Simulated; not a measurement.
**SnSe2/ZrS2: band offsets and transmission through a thin layer**

Wanted: offsets, T(E) and decay with thickness for SnSe2/ZrS2. The lead is SnSe2 1T layers and the layer set into it ZrS2 1T layers, on a common net of side 3.84 Å (+0.0 % and +4.6 % against typed lattice constants near PBE's). Layer spacings come from each crystal relaxed along the normal on that net, and the joins take the mean spacing. The first steps treat the bulk crystals alone. r2SCAN has lattice constants of its own, so the true strain differs.

Method: r2SCAN+D3(BJ) DFT, plane waves, PAW files, in the first sound run; inputs show where later runs differ.

Most raw output is cut from this account.

### Step 1. The starting structure

It takes space group P-3m1 (No. 164, trigonal). Conventional cell: a = 3.840 Å, b = 3.840 Å, c = 5.830 Å, α = 90.00°, β = 90.00°, γ = 120.00°. Nearest to S lie 3 Zr at 2.65 Å. Nearest to Zr lie 6 S at 2.65 Å. Farther neighbours and most contacts between anions are not listed.

### Step 2. Relaxing along the normal, strain 0.0463, crystal ZrS2 1T layers

The crystal is held to the common net and relaxed along the normal.

Contents of input.yaml:

```yaml
crystal:
  lattice:
    - [3.84, 0.0, 0.0]
    - [-1.92, 3.3255375505, 0.0]
    - [0.0, 0.0, 5.83]
  atoms:
    - { symbol: S, position: [0.3333333333, 0.6666666667, 0.0] }
    - { symbol: Zr, position: [0.0, 0.0, 0.2487135506] }
    - { symbol: S, position: [0.6666666667, 0.3333333333, 0.4974271012] }
kpoints:
  mp_grid: { grid: [8, 8, 4] }
scf:
  occupations: { method: fixed }
  max_iter: 120
hamiltonian:
  xc: r2scan
  dispersion: d3bj
output: {}
relax:
  f_tol: 0.01
  max_steps: 40
  cell: { fix: [a, b, angles] }
```

Started as:

```sh
> dft run input.yaml --threads 4 --pin off --max-ram 8192MiB --backend cpu --events-out ev --progress --plain --runs-dir out
```

It took 4.7 s on 4 threads of Intel Xeon 6975P-C (Granite Rapids), shared host; peak memory 0.64 GiB.

Step by step:

```csv
step,energy less that of the first step (eV),largest force component (eV/Å),pressure (GPa),volume (Å³)
1,0.0000,0.8812,-8.23,74.45
2,0.0941,1.3751,1.97,73.35
3,-0.0802,0.0073,-4.36,72.75
4,-0.0802,0.0004,-4.35,72.91
5*,-0.0799,0.0004,-4.36,72.91
```

Relaxation steps marked * repeat the geometry before them on a plane-wave basis chosen anew for their cell, so energy and pressure can jump there. Relaxation step 2 was tried and not accepted.

The run keeps the 12 symmetry operations that it works with, so distortions that break them were not tested.

```csv
"conventional cell, symmetrised",before,after,change
a (Å),3.840,3.840,-0.0 %
b (Å),3.840,3.840,-0.0 %
c (Å),5.830,5.710,-2.1 %
volume (Å³/atom),24.82,24.30,-2.1 %
```

The atoms that moved most (Å, as changes of fractional coordinates times the final cell):

```csv
atom,dx,dy,dz,length
S3,0.000,0.000,-0.060,0.060
S1,0.000,0.000,0.060,0.060
```

Final coordinates:

```cif
data_structure
_symmetry_space_group_name_H-M 'P 1'
_symmetry_Int_Tables_number 1
_cell_length_a 3.8400
_cell_length_b 3.8400
_cell_length_c 5.7096
_cell_angle_alpha 90.000
_cell_angle_beta 90.000
_cell_angle_gamma 120.000
_cell_volume 72.91
loop_
_atom_site_label
_atom_site_type_symbol
_atom_site_fract_x
_atom_site_fract_y
_atom_site_fract_z
_atom_site_occupancy
S1 S 0.33333 0.66667 0.01058 1
Zr2 Zr 0.00000 0.00000 0.24871 1
S3 S 0.66667 0.33333 0.48685 1
```

This step gave:

```
free energy  : -6012.3927 eV
Fermi energy : 6.306 eV
pressure     : -4.357 GPa
```

The relaxation ends with a largest force component of 3.8e-4 eV/Å.

### Step 3. Band edges, strain 0.0463, crystal ZrS2 1T layers

This step: r2SCAN DFT, plane waves, PAW files.

The band edges of this cell are searched, off the mesh as well.

Contents of input.yaml:

```yaml
crystal:
  lattice:
    - [3.84, 0.0, 0.0]
    - [-1.92, 3.3255375505, 0.0]
    - [0.0, 0.0, 5.7095966558]
  atoms:
    - { symbol: S, position: [0.3333333333, 0.6666666667, 0.0105797967] }
    - { symbol: Zr, position: [0.0, 0.0, 0.2487135506] }
    - { symbol: S, position: [0.6666666667, 0.3333333333, 0.4868473045] }
kpoints:
  mp_grid: { grid: [8, 8, 4] }
  band_path: { path: [VBM, CBM], npoints: 24 }
scf:
  occupations: { method: fixed }
  max_iter: 120
hamiltonian:
  xc: r2scan
output:
  eigenvalues: true
checkpoint:
  write: ZrS2.run
  compress: false
  write_wavefunctions: false
```

The job ended after 2.3 s (4 threads; peak memory 0.55 GiB).

This step gave:

| Quantity | Value |
| --- | --- |
| free energy | -6011.9288 eV |
| Fermi energy | 6.307 eV |
| gap on the k-mesh | 1.364 eV |
| gap on path | 1.364 eV, by band count; negative where bands overlap |
| edge places on path | 0, 1.093 1/A along the path |

Electronic bands along the path, in eV, zero at the Fermi level (highest filled level under fixed occupations); v1 is the highest filled band, c1 the lowest empty one:

```csv
point,v4,v3,v2,v1,c1,c2,c3,c4
VBM,-3.39,-0.54,-0.54,0.00,1.50,1.50,2.71,5.00
halfway,-3.00,-2.38,-1.52,-0.77,1.54,2.56,3.04,4.61
CBM,-2.99,-2.13,-1.50,-0.82,1.36,2.88,2.98,5.11
```

The searched edges give 1.36 eV, as on the mesh.

### Step 4. Relaxing along the normal, strain 0, crystal SnSe2 1T layers

This step: r2SCAN+D3(BJ) DFT, plane waves, PAW files.

System of this step: SnSe2. The structure is trigonal, space group P-3m1 (No. 164). The conventional cell has a = 3.840 Å, b = 3.840 Å, c = 6.140 Å, α = 90.00°, β = 90.00°, γ = 120.00°. Nearest to Se lie 3 Sn at 2.73 Å. Nearest to Sn lie 6 Se at 2.73 Å. Farther neighbours and most contacts between anions are not listed.

Contents of input.yaml:

```yaml
crystal:
  lattice:
    - [3.84, 0.0, 0.0]
    - [-1.92, 3.3255375505, 0.0]
    - [0.0, 0.0, 6.14]
  atoms:
    - { symbol: Se, position: [0.3333333333, 0.6666666667, 0.0] }
    - { symbol: Sn, position: [0.0, 0.0, 0.2589576547] }
    - { symbol: Se, position: [0.6666666667, 0.3333333333, 0.5179153094] }
kpoints:
  mp_grid: { grid: [8, 8, 4] }
scf:
  occupations: { method: fixed }
  max_iter: 120
hamiltonian:
  xc: r2scan
  dispersion: d3bj
output: {}
relax:
  f_tol: 0.01
  max_steps: 40
  cell: { fix: [a, b, angles] }
```

Elapsed: 7 s, on 4 threads; peak memory 0.67 GiB.

Step by step:

```csv
step,energy less that of the first step (eV),largest force component (eV/Å),pressure (GPa),volume (Å³)
1,0.0000,0.2394,-0.94,78.41
2,0.0298,0.6275,1.83,79.33
3,-0.0063,0.0105,-0.32,78.96
4,-0.0063,0.0026,-0.32,79.16
5*,-0.0064,0.0026,-0.32,79.16
```

Relaxation steps marked * repeat the geometry before them on a plane-wave basis chosen anew for their cell, so energy and pressure can jump there. Relaxation step 2 was tried and not accepted.

Forces are held to the 12 operations that the run works with; a distortion that breaks them can't arise in this run.

```csv
"conventional cell, symmetrised",before,after,change
a (Å),3.840,3.840,-0.0 %
b (Å),3.840,3.840,-0.0 %
c (Å),6.140,6.199,+1.0 %
volume (Å³/atom),26.14,26.39,+1.0 %
```

The atoms that moved most (Å, as changes of fractional coordinates times the final cell):

```csv
atom,dx,dy,dz,length
Se3,0.000,0.000,-0.037,0.037
Se1,0.000,0.000,0.037,0.037
```

The relaxed structure:

```xyz
3
Lattice="3.8400 0.0000 0.0000 -1.9200 3.3255 0.0000 0.0000 0.0000 6.1989" Properties=species:S:1:pos:R:3 pbc="T T T"
Se    0.0000    2.2170    0.0370
Sn    0.0000    0.0000    1.6052
Se    1.9200    1.1085    3.1735
```

This step gave:

- free energy: -16996.6555 eV
- Fermi energy: 7.447 eV
- pressure: -0.3151 GPa

The relaxation ends with a largest force component of 0.0026 eV/Å.

### Step 5. Band edges, strain 0, crystal SnSe2 1T layers

This step: r2SCAN DFT, plane waves, PAW files.

The band edges of the next crystal.

Contents of input.yaml:

```yaml
crystal:
  lattice:
    - [3.84, 0.0, 0.0]
    - [-1.92, 3.3255375505, 0.0]
    - [0.0, 0.0, 6.1988564576]
  atoms:
    - { symbol: Se, position: [0.3333333333, 0.6666666667, 0.0059683442] }
    - { symbol: Sn, position: [0.0, 0.0, 0.2589576547] }
    - { symbol: Se, position: [0.6666666667, 0.3333333333, 0.5119469652] }
kpoints:
  mp_grid: { grid: [8, 8, 4] }
  band_path: { path: [VBM, CBM], npoints: 24 }
scf:
  occupations: { method: fixed }
  max_iter: 120
hamiltonian:
  xc: r2scan
output:
  eigenvalues: true
checkpoint:
  write: SnSe2.run
  compress: false
  write_wavefunctions: false
```

Elapsed: 4.6 s, on 4 threads; peak memory 0.61 GiB.

Numbers from this step:

| Quantity | Value |
| --- | --- |
| free energy | -16996.1597 eV |
| gap on the k-mesh | 1.043 eV |
| gap on path | 0.8898 eV, by band count; negative where bands overlap |
| edge places on path | 0, 0.7258 1/A along the path |

The electronic bands at the labelled points (eV, zero at the Fermi level (highest filled level under fixed occupations); # counts the bands kept):

```csv
point,#3,#4,#5,#6,#7,#8,#9,#10
VBM,-1.78,-0.61,-0.45,0.04,2.47,4.48,4.66,5.48
halfway,-2.63,-1.92,-0.80,-0.24,1.71,4.80,5.96,6.91
CBM,-2.39,-2.19,-0.85,-0.58,0.93,4.69,5.86,6.44
```

The searched edges give 0.890 eV, under the 1.04 eV of the mesh, which misses an edge.

### Step 6. Transmission through the layer, stack SnSe2 12 / ZrS2 3, barrier thickness 5.75 Å

This step: r2SCAN DFT, plane waves, PAW files; ballistic transmission by layer matching, the first crystal as both leads.

System of this step: SnSe2 (12) / ZrS2 (3). The cell holds 15 atoms: 8 Se, 4 Sn, 2 S and 1 Zr. Its edges and angles: a = 3.840 Å, b = 3.840 Å, c = 30.505 Å, α = 90.0°, β = 90.0°, γ = 120.0°. Regions: 0: SnSe2, 12 atoms (8 Se and 4 Sn); 1: ZrS2, 3 atoms (2 S and 1 Zr). The structure's axis is c.

The layer is set into the first crystal, whose middle serves as both leads. T(E) is solved over a window about the lead's gap, at the wavevectors (0, 0) and (0, 0.4557).

Contents of input.yaml:

```yaml
crystal:
  lattice:
    - [3.84, 0.0, 0.0]
    - [-1.92, 3.3255375505, 0.0]
    - [0.0, 0.0, 30.5050224862]
  atoms:
    - { symbol: Se, position: [0.3333333333, 0.6666666667, 0.0] }
    - { symbol: Sn, position: [0.0, 0.0, 0.0514093842] }
    - { symbol: Se, position: [0.6666666667, 0.3333333333, 0.1028187684] }
    - { symbol: Se, position: [0.3333333333, 0.6666666667, 0.2032077328] }
    - { symbol: Sn, position: [0.0, 0.0, 0.254617117] }
    - { symbol: Se, position: [0.6666666667, 0.3333333333, 0.3060265012] }
    - { symbol: Se, position: [0.3333333333, 0.6666666667, 0.4064154655] }
    - { symbol: Sn, position: [0.0, 0.0, 0.4578248497] }
    - { symbol: Se, position: [0.6666666667, 0.3333333333, 0.509234234] }
    - { symbol: Se, position: [0.3333333333, 0.6666666667, 0.6096231983] }
    - { symbol: Sn, position: [0.0, 0.0, 0.6610325825] }
    - { symbol: Se, position: [0.6666666667, 0.3333333333, 0.7124419667] }
    - { symbol: S, position: [0.3333333333, 0.6666666667, 0.8116497104] }
    - { symbol: Zr, position: [0.0, 0.0, 0.8562209834] }
    - { symbol: S, position: [0.6666666667, 0.3333333333, 0.9007922564] }
kpoints:
  mp_grid: { grid: [8, 8, 1] }
scf:
  occupations: { method: fermi_dirac, width: 0.02585 }
  max_iter: 120
hamiltonian:
  xc: r2scan
output:
  eigenvalues: true
  transmission:
    leads: [[4, 7]]
    kpoints: [[0.0, 0.0], [0.0, 0.4557]]
    e_range: [-1.94, 2.46]
    de: 0.06
  write_potential: true
  write_density: true
  volumetric_format: npy
```

Wall time 15 s (4 threads); peak memory 2.5 GiB.

This step gave:

```
free energy                                     : -73996.5670 eV
Fermi energy                                    : 7.737 eV
potential step in the lower lead                : 11.4 meV
slowest decay in the lead, at its filling level : 0.1028 Å⁻¹
```

One spin. Transmission, mean over the listed wavevectors against energy, zero at the Fermi level:

energy (eV), transmission, mean over the listed wavevectors and a bar:
```
    -1.94      0.488 ################
    -1.76      0.478 ################
    -1.52      0.471 ################
    -1.34      0.510 #################
    -1.10      0.893 ##############################
    -0.92      0.445 ###############
    -0.68      0.449 ###############
    -0.50      0.000 
    -0.26      0.000 
    -0.08      0.000 
    -0.02      0.000 
     0.16      0.000 
     0.34      0.000 
     0.58      0.493 #################
     0.76      0.485 ################
     0.82      0.499 #################
     1.00      0.024 #
     1.18      0.059 ##
     1.42      0.080 ###
     1.60      0.087 ###
     1.84      0.095 ###
     2.02      0.129 ####
     2.14      0.364 ############
     2.26      0.010 
     2.44      0.000
```

Lower lead, k parallel (0, 0); values up to 1.5 1/Å, a degenerate pair printed once or twice; energies at which all values exceed this have no row. Table of Im kz of the slowest decaying states by energy, zero at the Fermi level:

```csv
energy (eV),decay 1 (Å⁻¹),decay 2 (Å⁻¹),decay 3 (Å⁻¹),decay 4 (Å⁻¹)
-1.820,0.940,1.24,-,-
-1.580,0.695,1.04,1.22,-
-1.400,0.520,1.07,1.20,-
-1.220,0.237,1.08,1.18,-
-0.980,0.180,1.09,1.15,1.49
-0.800,0.0307,1.10,1.13,1.46
-0.620,0.101,1.10,1.11,1.44
-0.380,0.0615,0.378,1.09,1.10
-0.200,0.0886,0.457,1.07,1.09
-0.020,0.103,0.508,1.04,1.09
0.220,0.110,0.554,1.01,1.08
0.400,0.107,0.577,0.992,1.08
0.580,0.0964,0.593,0.968,1.07
0.820,0.0609,0.608,0.936,1.06
1.000,0.614,0.911,1.06,1.23
1.180,0.618,0.884,1.05,1.20
1.420,0.618,0.847,1.04,1.17
1.600,0.615,0.817,1.03,1.15
1.780,0.611,0.786,1.02,1.12
2.020,0.601,0.740,1.01,1.09
2.200,0.591,0.702,0.995,1.06
2.380,0.0849,0.579,0.659,0.984
```

Lower lead, k parallel (0, 0). The Re kz of states that move upwards by energy, zero at the Fermi level:

```csv
energy (eV),channel 1 (Å⁻¹),channel 2 (Å⁻¹),channel 3 (Å⁻¹)
-1.94,-0.311,-,-
-1.76,-0.277,-,-
-1.64,-0.256,-,-
-1.46,-0.224,-,-
-1.34,-0.203,-,-
-1.16,-0.344,-0.344,-0.172
-1.04,-0.151,-,-
-0.86,-0.117,-,-
-0.74,-0.0914,0.186,0.186
-0.56,-0.0402,-,-
-0.44,-,-,-
-0.26,-,-,-
-0.14,-,-,-
-0.02,-,-,-
0.04,-,-,-
0.16,-,-,-
0.34,-,-,-
0.46,-,-,-
0.64,-,-,-
0.76,-,-,-
0.94,0.0200,-,-
1.06,0.0741,-,-
1.24,0.123,-,-
1.36,0.153,-,-
1.54,0.196,-,-
1.66,0.226,-,-
1.84,0.274,-,-
1.96,0.309,-,-
2.14,0.374,-,-
2.26,0.439,-,-
2.44,-,-,-
```

Lower lead, k parallel (0, 0.4557); values up to 1.5 1/Å, a degenerate pair printed once or twice; energies at which all values exceed this have no row. The Im kz of the slowest decaying states by energy, zero at the Fermi level:

```csv
energy (eV),decay 1 (Å⁻¹),decay 2 (Å⁻¹),decay 3 (Å⁻¹),decay 4 (Å⁻¹)
-1.94,0.134,0.179,0.323,1.07
-1.76,0.126,0.137,0.306,1.06
-1.58,0.126,0.277,1.04,-
-1.40,0.0875,0.229,1.02,-
-1.22,0.103,0.141,0.998,-
-1.04,0.0499,0.149,0.979,-
-0.86,0.122,0.172,0.960,-
-0.74,0.145,0.180,0.947,-
-0.56,0.167,0.187,0.198,0.927
-0.38,0.179,0.187,0.269,0.907
-0.20,0.181,0.184,0.315,0.887
-0.02,0.169,0.183,0.349,0.866
0.16,0.146,0.175,0.375,0.845
0.34,0.104,0.158,0.395,0.824
0.52,0.119,0.411,0.802,-
0.70,0.0993,0.424,0.781,-
0.88,0.159,0.435,0.758,-
1.06,0.101,0.187,0.442,0.735
1.24,0.165,0.205,0.448,0.711
1.36,0.191,0.214,0.451,0.695
1.54,0.221,0.224,0.454,0.670
1.72,0.230,0.244,0.456,0.645
1.90,0.235,0.261,0.456,0.618
2.08,0.237,0.275,0.455,0.590
2.26,0.237,0.285,0.452,0.560
2.44,0.236,0.294,0.449,0.529
```

At the listed wavevectors the lead's channels close after -0.56 eV and open again at +0.52 eV (grid energies). At +0.72 eV, 0.2 eV over the upper of these grid energies, the mean transmission is 0.48, and at -0.76 eV it is 0.45. In the worse lead the potential repeats within 11 meV, which the program lets pass.

(Continued in part 2 of 2.)

[Logs are printed without paths, hosts, clocks, repeated set-up lines and the standing remarks that a program may print on its own settings, such as how far it seeks lower states.]

[Hosts, paths, dates, database ids (printed as entryN), source tags and the programs' standing remarks are cut or masked in the printed files.]
